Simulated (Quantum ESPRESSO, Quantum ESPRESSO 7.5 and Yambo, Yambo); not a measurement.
**CdWO4 (P2/c): G0W0 on several meshes in Yambo**

How does the mesh move the gap of CdWO4 (P2/c)?

Method: LDA and many-body steps on it, plane waves, in Quantum ESPRESSO 7.5 and Yambo 5.3.0.

## 1. Set-up

The structure is monoclinic, space group P2/c (No. 13). The conventional cell has a = 5.040 Å, b = 5.870 Å, c = 5.084 Å, α = 90.00°, β = 91.48°, γ = 90.00°. Nearest to Cd lie 6 O at 2.20 to 2.43 Å. Nearest to W lie 6 O at 1.78 to 2.15 Å. Nearest to O lie 2 W at 1.92 to 2.15 Å and 1 Cd at 2.20 Å. Nearest to O lie 1 W at 1.78 Å and 2 Cd at 2.28 to 2.43 Å. Farther neighbours and most contacts between anions are not listed.

The cell and positions come from the Crystallography Open Database and are kept as given unless a step says otherwise. Spin-orbit coupling is left out unless a step names it.

## 2. Empty states on the mesh, 4×2×2 mesh, 349 bands

This step: Quantum ESPRESSO 7.5; DFT, LDA, plane waves, norm-conserving pseudopotentials.

The sums over transitions need many empty states on a uniform mesh; this step solves for them.

Input file pw.in:

```
&control
  calculation = 'nscf'
  prefix = 'x'
  outdir = 'o'
  pseudo_dir = 'pseudo'
/
&system
  ibrav = 0
  nat = 12
  ntyp = 3
  ecutwfc = 94.0
  nbnd = 349
  force_symmorphic = .true.
/
&electrons
  conv_thr = 1e-9
  electron_maxstep = 80
  diago_full_acc = .true.
  diago_thr_init = 5e-6
/
ATOMIC_SPECIES
  Cd 112.41 Cd.upf
  W 183.84 W.upf
  O 15.999 O.upf
CELL_PARAMETERS angstrom
  5.0400000000 -0.0000000000 0.0000000000
  -0.0000000000 5.8701000000 -0.0000000000
  -0.1309573182 -0.0000000000 5.0824131071
ATOMIC_POSITIONS crystal
  Cd 0.5000000000 0.6972900000 0.2500000000
  Cd 0.5000000000 0.3027100000 0.7500000000
  W 0.0000000000 0.1785500000 0.2500000000
  W 0.0000000000 0.8214500000 0.7500000000
  O 0.2018000000 0.0955000000 0.9504000000
  O 0.7982000000 0.0955000000 0.5496000000
  O 0.7982000000 0.9045000000 0.0496000000
  O 0.2018000000 0.9045000000 0.4504000000
  O 0.2420000000 0.3703000000 0.3839000000
  O 0.7580000000 0.3703000000 0.1161000000
  O 0.7580000000 0.6297000000 0.6161000000
  O 0.2420000000 0.6297000000 0.8839000000
K_POINTS automatic
  4 2 2 0 0 0
```

On the command line:

```
OMP_NUM_THREADS=1 mpirun -n 8 pw.x -nk 4 -in pw.in > pw.out
```

What it wrote:

```text
Program PWSCF v.7.5 starts

     This program is part of the open-source Quantum ESPRESSO suite
     for quantum simulation of materials; please cite
         "P. Giannozzi et al., J. Phys.:Condens. Matter 21 395502 (2009);
         "P. Giannozzi et al., J. Phys.:Condens. Matter 29 465901 (2017);
         "P. Giannozzi et al., J. Chem. Phys. 152 154105 (2020);
     in publications or presentations arising from this work. More details at

     Atomic positions and unit cell read from directory:
     o/x.save/

     Message from routine setup:
[...]
19.2524  19.5519  19.9276  20.3285  20.3773  20.4149  21.7715  22.0866
     [... 32 further rows ...]
    89.7270  89.7658  89.7750  90.3404  90.4005  90.6827  90.6948  91.0565
    91.0820  91.3117  91.4397  91.7065  91.8483

          k = 0.0000-0.4293-0.4958 ( 15656 PWs)   bands (ev):

     [... further k-points ...]

     highest occupied, lowest unoccupied level (ev):     8.7283   11.7260

     XML data file, pseudopotentials, collected wavefunctions

=------------------------------------------------------------------------------=
   JOB DONE.
=------------------------------------------------------------------------------=
```

Elapsed: 2.8 min, on 8 MPI ranks of Arm Neoverse V2, shared host; peak memory 2.5 GiB.

Numbers from this step:

```yaml
gap: 2.998 eV
k_of_the_valence_top: 0, -0.5, 0
k_of_the_conduction_bottom: 0, -0.5, 0
least_direct_gap: 2.998 eV
k_points_computed: 12
lowest_point_of_the_top_converged_band_above_the_valence_top: 81.7567 eV
```

On this mesh the gap is 2.998 eV.

The density comes from a self-consistent run that is not shown.

## 3. Conversion and set-up

This step: Yambo 5.3.0; conversion and set-up on LDA, plane waves, norm-conserving pseudopotentials.

The states are converted to the many-body program's format and the q mesh is built.

On the command line:

```
(cd o/x.save; p2y > p2y.log; mv SAVE ../..); yambo > setup.log
```

What it wrote:

```text
 Yambo, version 5.3.0

 [02] CORE Variables Setup
 =========================

  [02.01] Unit cells
  ==================

  Cell kind             :  Unknown
  Atoms in the cell     :  Cd  W  O
  number of Cd atoms    :  2
  number of W  atoms    :  2
  number of O  atoms    :   8

  List of atomic masses
  Mass of Cd    :  112.4100
  Mass of W     :  183.8400
  Mass of O     :  15.99900

  List of atomic coordinates    : [cc]
  Cd1       :  4.700241  7.734955  2.401092  order 1
  Cd2       :  4.576505  3.357926  7.203277  order 2
[...]
K/Q-points units:
 rlu = crystal or reduced units; cc = cartesian coordinates; iku = interal k-units

 Q [ 1]         [rlu]:  0.000000  0.000000  0.000000
 Q [ 2]         [rlu]:  0.35366E-17   0.0000     -0.50000
 Q [ 3]         [rlu]:  0.000000 -0.500000  0.000000
[...]
Q [ 8]         [rlu]:  0.250000 -0.500000 -0.500000
 Q [ 9]         [rlu]: -0.50000       0.0000      0.12732E-17
 Q [10]         [rlu]:  0.500000  0.000000 -0.500000
 Q [11]         [rlu]: -0.50000     -0.50000      0.12732E-17
 Q [12]         [rlu]:  0.500000  0.500000 -0.500000

  [03.01] X indexes
  =================

   [03.01.01] Sigma indexes
   ========================

 [06] Game Over & Game summary
```

## 4. 4×2×2

Now the one-shot GW correction: screening in the RPA, then the self-energy of the levels asked for.

This step: G0W0 on LDA, plane waves, norm-conserving pseudopotentials.

Input file gw2.in:

```
HF_and_locXC
gw0
dyson
ppa
em1d
rim_cut
RandQpts= 1000000
RandGvec= 1 RL
EXXRLvcs= 94 Ry
VXCRLvcs= 376 Ry
Chimod= "HARTREE"
% BndsRnXp
 1 | 176 |
%
NGsBlkXp= 6 Ry
% LongDrXp
 1 | 1 | 1 |
%
% GbndRnge
 1 | 176 |
%
DysSolver= "n"
ExtendOut
PPAPntXp= 27.21138 eV
% QPkrange
 3 | 3 | 57 | 60 |
 1 | 1 | 57 | 60 |
%
```

On the command line:

```
OMP_NUM_THREADS=2 mpirun -n 4 yambo -F gw2.in -J gw2 -C gw2 > gw2.log
```

What it wrote:

```text
 Yambo, version 5.3.0

 [02] CORE Variables Setup
 =========================

  [... cell, symmetries and grids as in the set-up ...]

  [02.05] Energies & Occupations
  ==============================

  [X] === General ===
  [X] Electronic Temperature                        :  0.000000  0.000000 [eV K]
  [X] Bosonic    Temperature                        :  0.000000  0.000000 [eV K]
  [X] Finite Temperature mode                       : no
  [X] El. density                                   :  0.77146E+24 [cm-3]
  [X] Fermi Level                                   :  8.728327 [eV]

  [X] === Gaps and Widths ===
  [X] Conduction Band Min                           :  2.997649 [eV]
  [X] Valence Band Max                              :  0.000000 [eV]
  [X] Filled Bands                                  :   58
  [X] Empty Bands                                   :    59   349
  [X] Direct Gap                                    :  2.997649 [eV]
  [X] Direct Gap localized at k                     :  3
  [X] Indirect Gap                                  :  2.997649 [eV]
  [X] Indirect Gap between kpts                     :  3  3
  [X] Last valence band width                       :  0.441199 [eV]
  [X] 1st conduction band width                     :  0.717368 [eV]

 [03] Transferred momenta grid and indexing
 ==========================================

 IBZ Q-points                                      :  12
 BZ  Q-points                                      :  16

 K/Q-points units:
 rlu = crystal or reduced units; cc = cartesian coordinates; iku = interal k-units

 Q [ 1]         [rlu]:  0.000000  0.000000  0.000000
 Q [ 2]         [rlu]:  0.35366E-17   0.0000     -0.50000
 Q [ 3]         [rlu]:  0.000000 -0.500000  0.000000
 Q [ 4]         [rlu]:  0.35366E-17 -0.50000     -0.50000
 Q [ 5]         [rlu]:  0.25000       0.0000     -0.63661E-18
 Q [ 6]         [rlu]:  0.250000  0.000000 -0.500000
 Q [ 7]         [rlu]:  0.25000     -0.50000     -0.63661E-18
 Q [ 8]         [rlu]:  0.250000 -0.500000 -0.500000
 Q [ 9]         [rlu]: -0.50000       0.0000      0.12732E-17
 Q [10]         [rlu]:  0.500000  0.000000 -0.500000
 Q [11]         [rlu]: -0.50000     -0.50000      0.12732E-17
 Q [12]         [rlu]:  0.500000  0.500000 -0.500000

 [04] Coloumb potential Random Integration (RIM)
 ===============================================

  [04.01] RIM initialization
  ==========================

  * Diagonal components only detected *

  8 x (sBL volume)        :  0.122227 [a.u.]
  sBZ random points       :  1000000
  Points outside the sBZ  :   7990763
  RL volume               :  0.244454 [a.u.]
  Integrated volume       :  0.244736 [a.u.]

  [04.02] RIM integrals
  =====================

  Gamma point sphere radius             :  0.090020 [a.u.]
  Points outside the sphere             :   802047
  [Int_sBZ(q=0) 1/q^2]*(Vol_sBZ)^(-1/3) =:  7.360908
                                 should be <:  7.795600

  Summary of Coulomb integrals for non-metallic bands |Q|[au] RIM/Bare

  Q [1] 0.100000E-4 0.944239 * Q [5] 0.164981 0.757648
  Q [3] 0.283208 1.090704 * Q [2] 0.327100 1.166716
  Q [7] 0.327758 1.035984 * Q [9] 0.329963 0.924099
  Q [6] 0.362537 1.099478 * Q [4] 0.432668 1.091057
  Q [11] 0.434836 0.993103 * Q [10] 0.458595 1.023114
  Q [8] 0.460044 1.064249 * Q [12] 0.538996 1.023870

 [05] Dipoles
 ============

  [05.01] Setup: observables and procedures
  =========================================

  [WARNING] [x,Vnl] slows the Dipoles computation. To neglect it rename the ns.kb_pp file

 [06] Dynamic Dielectric Matrix (PPA)
 ====================================

 [WR./gw2//ndb.pp]---------------------------------------------------------------
  Brillouin Zone Q/K grids (IBZ/BZ)                :  12  16  12  16
  RL vectors                                       :  18397 [WF]
  Coulomb cutoff potential                         : none
  Electronic Temperature                           :  0.000000 [K]
  Bosonic    Temperature                           :  0.000000 [K]
  PPA    diel. fun.  energies                      : Slater exchange(X)+Perdew & Wang(C)
  wavefunctions                                    : Slater exchange(X)+Perdew & Wang(C)
  Global Gauge                                     : length
  X matrix size                                    :  261
  X band range                                     :    1  176
  X e/h energy range                               : -1.000000 -1.000000 [eV]
  X Time ordering                                  : R
  X Hxc Kernel                                     : HARTREE
  X Drude frequency                                :  0.000000  0.000000
  X poles                                          :  100.0000 [o/o]
  RL vectors in the sum                            :  18397
  [r,Vnl] included                                 : yes
  Field direction                                  :  0.577350E-5  0.577350E-5  0.577350E-5
  BZ energy Double Grid                            : no
  BZ energy DbGd points                            : 0
  BZ Q point size factor                           : -1.000000
  X Optical Averaged directions                    : none

 [07] Local Exchange-Correlation + Non-Local Fock
 ================================================

 [VXC] Plane waves :  125031
 [EXS] Plane waves :  15645

 QP @ state[ 1 ] K range:  1  1
 QP @ state[ 1 ] b range:   57   60
 QP @ state[ 2 ] K range:  3  3
 QP @ state[ 2 ] b range:   57   60

 [xc] Functional : Slater exchange(X)+Perdew & Wang(C)
 [xc] LIBXC used to calculate xc functional
  PP Number of Atomic Species                      :  3
  NLCC RL compoments                               :  125031
  PP Number of Atomic Species                      :  3
  NLCC RL compoments                               :  125031

 [xc] E_xc :  -72.74790 [Ha]
      E_xc :  -145.4958 [Ry]

  Local XC kind (lXC) : Slater exchange(X)+Perdew & Wang(C)
  Non-Local XC kind (nlXC) : Hartree-Fock

  Corrections @ K [1] :  [eV]
 <57|nlXC|57> = -24.80884 -0.16259E-17 <57|lXC|57> = -19.76322  0.000000
 <58|nlXC|58> = -25.53299 -0.79808E-17 <58|lXC|58> = -20.82945 -0.18882E-15
 <59|nlXC|59> = -11.91698  0.66353E-18 <59|lXC|59> = -17.16864  0.37763E-15
 <60|nlXC|60> = -12.37477 -0.20737E-17 <60|lXC|60> = -18.08660 -0.59005E-17

  Corrections @ K [3] :  [eV]
 <57|nlXC|57> = -24.48096 -0.47020E-17 <57|lXC|57> = -19.43870 -0.15489E-16
 <58|nlXC|58> = -25.78578 -0.78411E-17 <58|lXC|58> = -20.95771  0.18882E-15
 <59|nlXC|59> = -11.49919  0.26015E-17 <59|lXC|59> = -17.10840 -0.64906E-16
 <60|nlXC|60> = -11.09630 -0.16446E-17 <60|lXC|60> = -16.65712 -0.21242E-15

 [08] Dyson equation: Newton solver
 ==================================

  [08.01] G0W0 (W PPA)
  ====================

  [  GW  ] Bands range     :    1  176
  [GW/PPA] G damping       :  0.100000 [eV]

  QP @ state[ 1 ] K range:  1  1
  QP @ state[ 1 ] b range:   57   60
  QP @ state[ 2 ] K range:  3  3
  QP @ state[ 2 ] b range:   57   60

   Sc/G bands                                       :    1  176
   Sc/G damping                                     :  0.100000 ev
   Sc bands terminator                              : no
   Sx RL components                                 :  15645

   QP @ state[ 1 ] K range                          :  1  1
   QP @ state[ 1 ] b range                          :   57   60
   QP @ state[ 2 ] K range                          :  3  3
   QP @ state[ 2 ] b range                          :   57   60
   GF energies kind                                 : Slater exchange(X)+Perdew & Wang(C)
   GF WF`s kind                                     : Slater exchange(X)+Perdew & Wang(C)
   Xs energies kind                                 : Slater exchange(X)+Perdew & Wang(C)
   Xs WF`s kind                                     : Slater exchange(X)+Perdew & Wang(C)

 [11] Game Over & Game summary
```

Numbers from this step:

| Item | Value |
| --- | --- |
| G0W0 gap on the points computed | 4.878 eV |
| starting gap on the mesh | 2.998 eV |
| k of the valence top | 0, -0.5, 0 |
| k of the conduction bottom | 0, -0.5, 0 |
| least direct G0W0 gap on the computed points | 4.878 eV |
| Z at the valence top | 0.7871 |
| Z at the conduction bottom | 0.8244 |

The gap on the mesh goes from 3.00 eV to 4.88 eV, a correction of +1.88 eV.

## 5. Empty states on the mesh, 2×2×2 mesh, 176 bands

This step: Quantum ESPRESSO 7.5; DFT, LDA, plane waves, norm-conserving pseudopotentials.

Changes to pw.in since step 2:

```diff
@@ -11,3 +11,3 @@
   ecutwfc = 94.0
-  nbnd = 349
+  nbnd = 176
   force_symmorphic = .true.
@@ -42,2 +42,2 @@
 K_POINTS automatic
-  4 2 2 0 0 0
+  2 2 2 0 0 0
```

On the command line:

```
OMP_NUM_THREADS=1 mpirun -n 8 pw.x -nk 4 -in pw.in > pw.out
```

What it wrote:

```text
[banner, memory and clock lines left out]
Program PWSCF v.7.5 starts

     Atomic positions and unit cell read from directory:
     o/x.save/

     Message from routine setup:
     using ibrav=0 with symmetry is DISCOURAGED, use correct ibrav instead

     bravais-lattice index     =            0
     lattice parameter (alat)  =       9.5242  a.u.
     unit-cell volume          =    1014.7115 (a.u.)^3
     number of atoms/cell      =           12
     number of atomic types    =            3
     number of electrons       =       116.00
[...]
[... 10 further rows ...]
[...]
k = 0.0000 0.0000-0.4958 ( 15626 PWs)   bands (ev):

[...]
[... 10 further rows ...]
[...]
k = 0.0000-0.4293 0.0000 ( 15614 PWs)   bands (ev):

[...]
[... 10 further rows ...]
    49.1675  49.4403  50.1218  50.3686  50.5134  50.7660  50.8221  51.0051
    51.1389  51.2692  51.5954  51.6842  52.3653  52.8510  52.8792  52.9351

          k = 0.0000-0.4293-0.4958 ( 15656 PWs)   bands (ev):

     [... further k-points ...]

     highest occupied, lowest unoccupied level (ev):     8.7283   11.7260

     XML data file, pseudopotentials, collected wavefunctions
```

It took 34 s on 8 MPI ranks; peak memory 1.6 GiB; 4.6 min of CPU time.

Numbers from this step:

| Item | Value |
| --- | --- |
| gap | 2.998 eV |
| k of the valence top | 0, -0.5, 0 |
| k of the conduction bottom | 0, -0.5, 0 |
| least direct gap | 2.998 eV |
| k points computed | 8 |
| lowest point of the top converged band, above the valence top | 43.66 eV |

On this mesh the gap is 2.998 eV.

[end of part 1 of 2]

[Paths, hosts, dates, memory and timing lines, banners, echoed tables and standing remarks are left out of the program output.]

[Logs are printed without paths, hosts, clocks, repeated set-up lines and the standing remarks that a program may print on its own settings, such as how far it seeks lower states.]

[Runs of the session that timed out or met a known fault of the program may be left out.]

[Hosts, paths, dates, database ids (printed as entryN), source tags and the programs' standing remarks are cut or masked in the printed files.]
